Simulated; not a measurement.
# What other settings do to the phonons of SbP (model cell, started as layered BN type), part 2 of 2

Aim: a phonon run on SbP (model cell, started as layered BN type) at the usual settings, then tests of other inputs against it.

DFT LDA, scalar-relativistic, plane waves, PAW.

So far. Step 2 (Modes at Γ): Before it was imposed, the acoustic sum rule was missed by 4.6e-5 eV/Å². Small misses are needed for a sound result but don't prove that mesh and cutoff are converged. The lowest optical mode is imaginary, 165.7i cm⁻¹, so the energy falls along it. Step 3 (The dispersion): Symmetry leaves 2 wavevectors to solve. The lowest mode among them, the acoustic zeros apart, lies at Γ and is imaginary, 165.7i cm⁻¹, so the energy falls along it.

The structure was built from a prototype and need not be the compound's stable phase.

### Step 4. Test: fixed occupations

The change under test: fixed occupations. Fixed occupations suit insulators. Against the base run the input also has a cap on SCF iterations.

input.yaml

```yaml
crystal:
  lattice:
    - [4.6517605951, -3.0644e-06, 0.0]
    - [-2.3258776437, 4.0285443799, 0.0]
    - [0.0, 0.0, 5.5486638842]
  atoms:
    - { symbol: Sb, position: [0.3333333333, 0.6666666667, 0.25] }
    - { symbol: Sb, position: [0.6666666667, 0.3333333333, 0.75] }
    - { symbol: P, position: [0.6666666667, 0.3333333333, 0.25] }
    - { symbol: P, position: [0.3333333333, 0.6666666667, 0.75] }
kpoints:
  mp_grid: { grid: [10, 10, 6] }
hamiltonian:
  xc: lda
scf:
  occupations: { method: fixed }
  max_iter: 60
output:
  eigenvalues: true
phonons:
  method: dfpt
  qmesh: [2, 2, 1]
  temperatures: { t_max: 1000, t_step: 50 }
  qpath:
    path:
      - [[0.0, 0.0, 0.0], [0.5, 0.0, 0.0], [0.33333333, 0.33333333, 0.0], [0.0, 0.0, 0.0], [0.0, 0.0, 0.5], [0.5, 0.0, 0.5], [0.33333333, 0.33333333, 0.5], [0.0, 0.0, 0.5]]
      - [[0.5, 0.0, 0.5], [0.5, 0.0, 0.0]]
      - [[0.33333333, 0.33333333, 0.5], [0.33333333, 0.33333333, 0.0]]
    npoints: 10
```

Launch:

```
$ dft run input.yaml --threads 4 --pin off --max-ram 7168MiB --backend cpu --events-out ev --progress --plain --runs-dir out
```

Numbers of over 12 decimals in the logs are rounded to 6 here.

Output:

```text
Engine: dft, aarch64-unknown-linux-gnu
Pseudopotentials: kind: paw
Pseudopotential: Sb, paw, valence charge 15, recommended cutoff 420 eV (normal), Sb.paw
Pseudopotential: P, paw, valence charge 5, recommended cutoff 420 eV (normal), P.paw
Functional definition: SPW92
  exchange = slater_x
  correlation = pw_c
Crystal: 4 atoms, lattice volume = 103.981 Å³
Basis set: ecut = 420 eV, 2029 PW (Γ), exchange–correlation on 64×64×80 points (8 copies of the dense FFT grid, shifted against one another)
Bands: 24, of which v1, the nominal top of the filled ones, is band 20 counted from 1 (19 counted from 0)
Symmetry: 24 space group operations
k-points: 56 of 600
Non-local potential: Sb, projectors of the file, l = 0: 2, l = 1: 2, l = 2: 2, l = 3: 2
Non-local potential: P, projectors of the file, l = 0: 2, l = 1: 2, l = 2: 2
PAW form: soft (Blöchl's): semilocal exchange-correlation on the pseudo side does not see the compensation charge
PAW frozen core: Sb, regenerated for the run's functional, and the local potential with it (the file was generated under x = pbe(κ = 0.804, μ = 0.219515), c = pbe(β = 0.066725))
PAW frozen core: P, regenerated for the run's functional, and the local potential with it (the file was generated under x = pbe(κ = 0.804, μ = 0.219515), c = pbe(β = 0.066725))
PAW one-centre angular grid: Sb, 590 points (default); XC on 64 Gauss nodes
PAW one-centre angular grid: P, 110 points (default); XC on 64 Gauss nodes
Initial density: superposition of atomic densities (neutral atoms: chi_scale 0, normalization atom), corrected by the library's trained network
Initial wavefunctions: pseudopotential atomic-orbital guess
Functional: x = slater, c = lda
SCF iter   1: F=—  HF=-14122.239046 eV  |F-HF|=—  |Δ(HF+E_count)|=         —  Δρ=6.55e-3  dr2=3.19e-2  ethr=1.77e-3  ⟨swp⟩=5.4  Hψ=5632  notcnv=0  defer=89
preconditioner: auto → Resta (q_TF=auto, 2.327 Å⁻¹)  ε∞=5.4  [insulator: Δε(μ)=0.021 eV  Ē_g=7.732 eV  n_scr=22 (ndim 8)  ℏωp=16.3 eV  f_vac=0.049  ε∞_Penn≈5.4]
SCF iter   2: F=—  HF=-14122.228338 eV  |F-HF|=—  |Δ(HF+E_count)|=   1.07e-2  Δρ=3.70e-3  dr2=1.14e-2  ethr=7.98e-5  ⟨swp⟩=2.0  Hψ=2035  notcnv=0  defer=109
SCF iter   3: F=—  HF=-14122.224019 eV  |F-HF|=—  |Δ(HF+E_count)|=   4.32e-3  Δρ=7.14e-4  dr2=4.28e-4  ethr=2.84e-5  ⟨swp⟩=3.0  Hψ=2598  notcnv=0  defer=109
SCF iter   4: F=—  HF=-14122.223875 eV  |F-HF|=—  |Δ(HF+E_count)|=   1.44e-4  Δρ=1.72e-4  dr2=7.87e-5  ethr=1.07e-6  ⟨swp⟩=2.0  Hψ=2580  notcnv=0  defer=110
SCF iter   5: F=—  HF=-14122.223873 eV  |F-HF|=—  |Δ(HF+E_count)|=   1.67e-6  Δρ=1.86e-4  dr2=2.77e-5  ethr=1.97e-7  ⟨swp⟩=2.1  Hψ=1695  notcnv=0  defer=104
SCF iter   6: F=—  HF=-14122.223867 eV  |F-HF|=—  |Δ(HF+E_count)|=   5.68e-6  Δρ=1.29e-4  dr2=1.32e-5  ethr=6.92e-8  ⟨swp⟩=2.1  Hψ=1778  notcnv=0  defer=100
SCF iter   7: F=—  HF=-14122.223864 eV  |F-HF|=—  |Δ(HF+E_count)|=   3.72e-6  Δρ=4.84e-5  dr2=1.61e-6  ethr=3.29e-8  ⟨swp⟩=2.8  Hψ=2614  notcnv=0  defer=98
SCF iter   8: F=—  HF=-14122.223861 eV  |F-HF|=—  |Δ(HF+E_count)|=   2.24e-6  Δρ=2.50e-6  dr2=5.07e-9  ethr=4.03e-9  ⟨swp⟩=2.0  Hψ=2465  notcnv=0  defer=101
SCF iter   9: F=—  HF=-14122.223861 eV  |F-HF|=—  |Δ(HF+E_count)|=   2.86e-9  Δρ=1.79e-7  dr2=3.24e-11  ethr=1.27e-11  ⟨swp⟩=2.2  Hψ=2479  notcnv=0  defer=101
SCF iter  10: F=-14122.223861 eV  HF=-14122.223861 eV  |F-HF|=7.28e-12  |Δ(HF+E_count)|=  1.46e-11  Δρ=2.05e-8  dr2=4.87e-13  ethr=1.00e-12  ⟨swp⟩=10.9  Hψ=9335  notcnv=0
SCF 1 converged in 10 iterations: F = -14122.223861 eV  dr2 = 4.87e-13
[...]
NSCF: frozen V_eff on 56 k-points
NSCF: frozen V_eff on 208 k-points
DFPT response loops at q = (0, 0, 0) (fractional): preconditioner auto → none (the input reference at scf.mixing.eps_inf says where Resta's filter doesn't serve); β = 0.50; Broyden in place of MSR1
NSCF: frozen V_eff on 416 k-points
Step failed. What follows is not a result of the run: it is the report of the last solve that finished, which converged after 10 SCF iterations.
Free energy (F): -14122.223861 eV
Harris-Foulkes:  -14122.223861 eV  (|F-HF|=7.28e-12)
Internal energy: -14122.223861 eV  (E = F + TS)
E sigma→0 (E₀):  -14122.223861 eV
Fermi energy:    8.639070 eV
--- Per-component energies (eV) ---
  E_band       = -378.073231
  E_kinetic    = 557.212879
  E_local      = -3759.445837  (includes V_loc(G=0)·N_el)
  E_nonlocal   = 803.318630
  E_hartree    = 1670.922290
  E_xc         = -397.971061
  E_vxc        = -316.176957  (∫ρ·V_xc dr)
  E_paw        = -9932.064107  (= ΣΔE_a)
  E_vpaw       = -1004.826494  (= ΣTr[D̂ρ^β])
  E_aug_tail   = 0.000002  (compensation charges beyond the density's cutoff)
  E_ewald      = -3065.549007
  E_core_change = 1.352350  (= ΣΔE_core)
  E_smearing   = -0.000000  (= −TS)
  E_closure    = -0.000000  (closes the sum)
  Σ components = -14122.223861   (vs F -14122.223861, Δ=0.00e0)
--- Band table (eV; the first three rows and the last of 56) ---
  k-point 0: bands = [... 16 lower, 4.0706, 5.9543, 6.0273, 6.0273, 7.9270, 7.9270, 10.5928, 10.5928]
  k-point 1: bands = [... 16 lower, 3.8227, 5.8028, 5.8028, 6.9397, 8.0168, 8.0168, 10.2582, 10.2582]
  k-point 2: bands = [... 16 lower, 4.1504, 5.2639, 5.2639, 8.2476, 8.3265, 8.3265, 9.1037, 9.5592]
  k-point 55: bands = [... 16 lower, 7.0130, 7.0130, 8.0359, 8.0359, 8.8423, 8.8423, 9.4094, 9.4094]
End of that report.
Error: the response at this wavevector couples the highest filled band at k = (0, 0, 0) + q (solve channel 0), 7.955807 eV, to an empty band under it a wavevector away, 7.926958 eV, and its solver takes only pairs whose filled levels lie under their empty ones. Fill the bands by a smearing (scf.occupations.method), at a wavevector that carries the k mesh onto itself
```

Run time: 71 s. Hardware: 4 threads of Arm Neoverse N1, shared host; peak memory 1.3 GiB.

The run ended with an error after its SCF cycle had converged; no result of it is taken.

The fault put into the input: fixed occupations on a metal.

### Step 5. Test: a typed displacement of 0.08 Å

The change under test: a typed displacement of 0.08 Å. A short step drowns in force noise and a long one picks up anharmonic terms. Against the base run the input also has finite displacements, to which this key belongs, in place of linear response, in the unit cell.

input.yaml, the sections that differ from step 4:

```yaml
scf:
  occupations: { method: methfessel_paxton, width: 0.15 }
phonons:
  method: fd
  supercell: [1, 1, 1]
  amplitude: 0.08
# crystal, kpoints, hamiltonian, output: as in step 4
```

Output:

```text
Engine: dft, aarch64-unknown-linux-gnu
Pseudopotentials: kind: paw
Pseudopotential: Sb, paw, valence charge 15, recommended cutoff 420 eV (normal), Sb.paw
Pseudopotential: P, paw, valence charge 5, recommended cutoff 420 eV (normal), P.paw
Functional definition: SPW92
  exchange = slater_x
  correlation = pw_c
Crystal: 4 atoms, lattice volume = 103.981 Å³
Basis set: ecut = 420 eV, 2029 PW (Γ)
Bands: 24, of which v1, the nominal top of the filled ones, is band 20 counted from 1 (19 counted from 0)
Symmetry: 24 space group operations
k-points: 56 of 600
Non-local potential: Sb, projectors of the file, l = 0: 2, l = 1: 2, l = 2: 2, l = 3: 2
Non-local potential: P, projectors of the file, l = 0: 2, l = 1: 2, l = 2: 2
PAW form: soft (Blöchl's): semilocal exchange-correlation on the pseudo side does not see the compensation charge
PAW frozen core: Sb, regenerated for the run's functional, and the local potential with it (the file was generated under x = pbe(κ = 0.804, μ = 0.219515), c = pbe(β = 0.066725))
PAW frozen core: P, regenerated for the run's functional, and the local potential with it (the file was generated under x = pbe(κ = 0.804, μ = 0.219515), c = pbe(β = 0.066725))
PAW one-centre angular grid: Sb, 590 points (default); XC on 64 Gauss nodes
PAW one-centre angular grid: P, 110 points (default); XC on 64 Gauss nodes
Initial density: superposition of atomic densities (neutral atoms: chi_scale 0, normalization atom), corrected by the library's trained network
Initial wavefunctions: pseudopotential atomic-orbital guess
Functional: x = slater, c = lda
SCF iter   1: F=—  HF=-14122.346325 eV  |F-HF|=—  |Δ(HF+E_count)|=         —  Δρ=6.57e-3  dr2=4.47e-2  ethr=1.77e-3  ⟨swp⟩=6.8  Hψ=6666  notcnv=0
preconditioner: auto → LDOS  [metal: Δε(μ)=0.036 eV  Ē_g=7.782 eV  σ=0.150 eV  W_gap=0.20  n_scr=22 (ndim 8)  ℏωp=16.3 eV  f_vac=0.049  D(μ)=2.00/eV (n_scr^D=8)  β→1.0]
SCF iter   2: F=—  HF=-14122.329909 eV  |F-HF|=—  |Δ(HF+E_count)|=   1.64e-2  S|Δr|=    0.00e0  Δρ=9.11e-4  dr2=8.12e-4  ethr=1.12e-4  ⟨swp⟩=2.9  Hψ=2714  notcnv=0
SCF iter   3: F=—  HF=-14122.329580 eV  |F-HF|=—  |Δ(HF+E_count)|=   3.29e-4  S|Δr|=    0.00e0  Δρ=5.62e-4  dr2=2.12e-4  ethr=2.03e-6  ⟨swp⟩=2.3  Hψ=2503  notcnv=0
SCF iter   4: F=—  HF=-14122.329455 eV  |F-HF|=—  |Δ(HF+E_count)|=   1.25e-4  S|Δr|=    0.00e0  Δρ=1.68e-4  dr2=1.73e-5  ethr=5.31e-7  ⟨swp⟩=2.1  Hψ=2425  notcnv=0
SCF iter   5: F=—  HF=-14122.329446 eV  |F-HF|=—  |Δ(HF+E_count)|=   8.75e-6  S|Δr|=    0.00e0  Δρ=4.29e-5  dr2=1.17e-6  ethr=4.32e-8  ⟨swp⟩=2.0  Hψ=2285  notcnv=0
SCF iter   6: F=—  HF=-14122.329443 eV  |F-HF|=—  |Δ(HF+E_count)|=   2.66e-6  S|Δr|=    0.00e0  Δρ=6.46e-6  dr2=3.02e-8  ethr=2.93e-9  ⟨swp⟩=2.1  Hψ=2437  notcnv=0
SCF iter   7: F=-14122.329443 eV  HF=-14122.329443 eV  |F-HF|=9.28e-11  |Δ(HF+E_count)|=   1.45e-8  S|Δr|=    0.00e0  Δρ=5.02e-7  dr2=3.59e-10  ethr=2.50e-12  ⟨swp⟩=6.4  Hψ=8078  notcnv=0
SCF 1 converged in 7 iterations: F = -14122.329443 eV  dr2 = 3.59e-10
[...]
Symmetry: 6 space group operations
k-points: 72 of 600 (time reversal used)
[...]
SCF 2 converged in 9 iterations: F = -14122.323856 eV  dr2 = 6.39e-12
Symmetry: 2 space group operations
k-points: 208 of 600 (time reversal used)
[...]
SCF 3 converged in 9 iterations: F = -14122.323532 eV  dr2 = 6.72e-12
[...]
SCF 4 converged in 8 iterations: F = -14122.322904 eV  dr2 = 6.71e-11
[...]
```

Run time: 60 s. Hardware: 4 threads; peak memory 0.69 GiB.

The run was cut off at its time limit.

The program's message: “Warning: RAYON”

### Step 6. Test: a typed displacement of 0.0005 Å

The change under test: a typed displacement of 0.0005 Å. A short step drowns in force noise and a long one picks up anharmonic terms. Against the base run the input also has finite displacements, to which this key belongs, in place of linear response, in the unit cell.

input.yaml, as its differences from that of step 5:

```diff
@@ -21,2 +21,2 @@
   supercell: [1, 1, 1]
-  amplitude: 0.08
+  amplitude: 0.0005
```

Output:

```text
Engine: dft, aarch64-unknown-linux-gnu
Pseudopotentials: kind: paw
Pseudopotential: Sb, paw, valence charge 15, recommended cutoff 420 eV (normal), Sb.paw
Pseudopotential: P, paw, valence charge 5, recommended cutoff 420 eV (normal), P.paw
Functional definition: SPW92
  exchange = slater_x
  correlation = pw_c
Crystal: 4 atoms, lattice volume = 103.981 Å³
Basis set: ecut = 420 eV, 2029 PW (Γ)
Bands: 24, of which v1, the nominal top of the filled ones, is band 20 counted from 1 (19 counted from 0)
Symmetry: 24 space group operations
k-points: 56 of 600
Non-local potential: Sb, projectors of the file, l = 0: 2, l = 1: 2, l = 2: 2, l = 3: 2
Non-local potential: P, projectors of the file, l = 0: 2, l = 1: 2, l = 2: 2
PAW form: soft (Blöchl's): semilocal exchange-correlation on the pseudo side does not see the compensation charge
PAW frozen core: Sb, regenerated for the run's functional, and the local potential with it (the file was generated under x = pbe(κ = 0.804, μ = 0.219515), c = pbe(β = 0.066725))
PAW frozen core: P, regenerated for the run's functional, and the local potential with it (the file was generated under x = pbe(κ = 0.804, μ = 0.219515), c = pbe(β = 0.066725))
PAW one-centre angular grid: Sb, 590 points (default); XC on 64 Gauss nodes
PAW one-centre angular grid: P, 110 points (default); XC on 64 Gauss nodes
Initial density: superposition of atomic densities (neutral atoms: chi_scale 0, normalization atom), corrected by the library's trained network
Initial wavefunctions: pseudopotential atomic-orbital guess
Functional: x = slater, c = lda
SCF iter   1: F=—  HF=-14122.346325 eV  |F-HF|=—  |Δ(HF+E_count)|=         —  Δρ=6.57e-3  dr2=4.47e-2  ethr=1.77e-3  ⟨swp⟩=6.8  Hψ=6666  notcnv=0
preconditioner: auto → LDOS  [metal: Δε(μ)=0.036 eV  Ē_g=7.782 eV  σ=0.150 eV  W_gap=0.20  n_scr=22 (ndim 8)  ℏωp=16.3 eV  f_vac=0.049  D(μ)=2.00/eV (n_scr^D=8)  β→1.0]
SCF iter   2: F=—  HF=-14122.329909 eV  |F-HF|=—  |Δ(HF+E_count)|=   1.64e-2  S|Δr|=    0.00e0  Δρ=9.11e-4  dr2=8.12e-4  ethr=1.12e-4  ⟨swp⟩=2.9  Hψ=2714  notcnv=0
SCF iter   3: F=—  HF=-14122.329580 eV  |F-HF|=—  |Δ(HF+E_count)|=   3.29e-4  S|Δr|=    0.00e0  Δρ=5.62e-4  dr2=2.12e-4  ethr=2.03e-6  ⟨swp⟩=2.3  Hψ=2503  notcnv=0
SCF iter   4: F=—  HF=-14122.329455 eV  |F-HF|=—  |Δ(HF+E_count)|=   1.25e-4  S|Δr|=    0.00e0  Δρ=1.68e-4  dr2=1.73e-5  ethr=5.31e-7  ⟨swp⟩=2.1  Hψ=2425  notcnv=0
SCF iter   5: F=—  HF=-14122.329446 eV  |F-HF|=—  |Δ(HF+E_count)|=   8.75e-6  S|Δr|=    0.00e0  Δρ=4.29e-5  dr2=1.17e-6  ethr=4.32e-8  ⟨swp⟩=2.0  Hψ=2285  notcnv=0
SCF iter   6: F=—  HF=-14122.329443 eV  |F-HF|=—  |Δ(HF+E_count)|=   2.66e-6  S|Δr|=    0.00e0  Δρ=6.46e-6  dr2=3.02e-8  ethr=2.93e-9  ⟨swp⟩=2.1  Hψ=2437  notcnv=0
SCF iter   7: F=—  HF=-14122.329443 eV  |F-HF|=—  |Δ(HF+E_count)|=   1.45e-8  S|Δr|=    0.00e0  Δρ=5.03e-7  dr2=3.66e-10  ethr=7.56e-11  ⟨swp⟩=2.1  Hψ=2476  notcnv=0
SCF iter   8: F=—  HF=-14122.329443 eV  |F-HF|=—  |Δ(HF+E_count)|=  8.55e-11  S|Δr|=    0.00e0  Δρ=7.19e-8  dr2=5.27e-12  ethr=1.00e-12  ⟨swp⟩=2.3  Hψ=1922  notcnv=0
SCF iter   9: F=-14122.329443 eV  HF=-14122.329443 eV  |F-HF|=1.82e-12  |Δ(HF+E_count)|=  2.00e-11  S|Δr|=    0.00e0  Δρ=9.89e-9  dr2=1.95e-13  ethr=1.00e-12  ⟨swp⟩=8.2  Hψ=7264  notcnv=0
SCF 1 converged in 9 iterations: F = -14122.329443 eV  dr2 = 1.95e-13
[...]
Symmetry: 6 space group operations
k-points: 72 of 600 (time reversal used)
[...]
SCF 2 converged in 7 iterations: F = -14122.329443 eV  dr2 = 6.67e-14
Symmetry: 2 space group operations
k-points: 208 of 600 (time reversal used)
[...]
SCF 3 converged in 7 iterations: F = -14122.329443 eV  dr2 = 3.90e-15
[...]
SCF 4 converged in 7 iterations: F = -14122.329443 eV  dr2 = 2.90e-14
[...]
```

It took 60 s on 4 threads; peak memory 0.69 GiB.

The run was cut off at the time limit after its SCF cycle had converged; no result of it is taken.

The program's message: “Warning: RAYON”

### Step 7. Outcome

| Item | Value |
| --- | --- |
| highest optical mode at the zone centre (no LO-TO term), base | 247 cm⁻¹ |
| lowest optical zone-centre mode, base | -166 cm⁻¹ |

**Reading.** With fixed occupations the run ended with an error: fixed occupations on a metal. With a typed displacement of 0.08 Å the run was stopped at its time limit after 60 s, which says nothing on the setting. With a typed displacement of 0.0005 Å the run was stopped at its time limit after 60 s, which says nothing on the setting. The base run itself has imaginary modes: it ran to its end, but the structure is not a minimum. The q mesh is too sparse to interpolate, so only the solved wavevectors are given. With no gap, or one that is small against the smearing, the frequencies hang on the k mesh and the smearing, most of all near Kohn anomalies. Spin-orbit coupling is left out, which can matter for the heavy elements here. A phonon run warned that its eigensolver left some bands unconverged in a pass. The starting cell was built on a prototype and not taken from a measurement, so the phase need not exist. These are harmonic frequencies at zero temperature: anharmonic shifts, linewidths and thermal expansion are left out.

[Logs are printed without paths, hosts, clocks, repeated set-up lines and the standing remarks that a program may print on its own settings, such as how far it seeks lower states.]

[Hosts, paths, dates, database ids (printed as entryN), source tags and the programs' standing remarks are cut or masked in the printed files.]
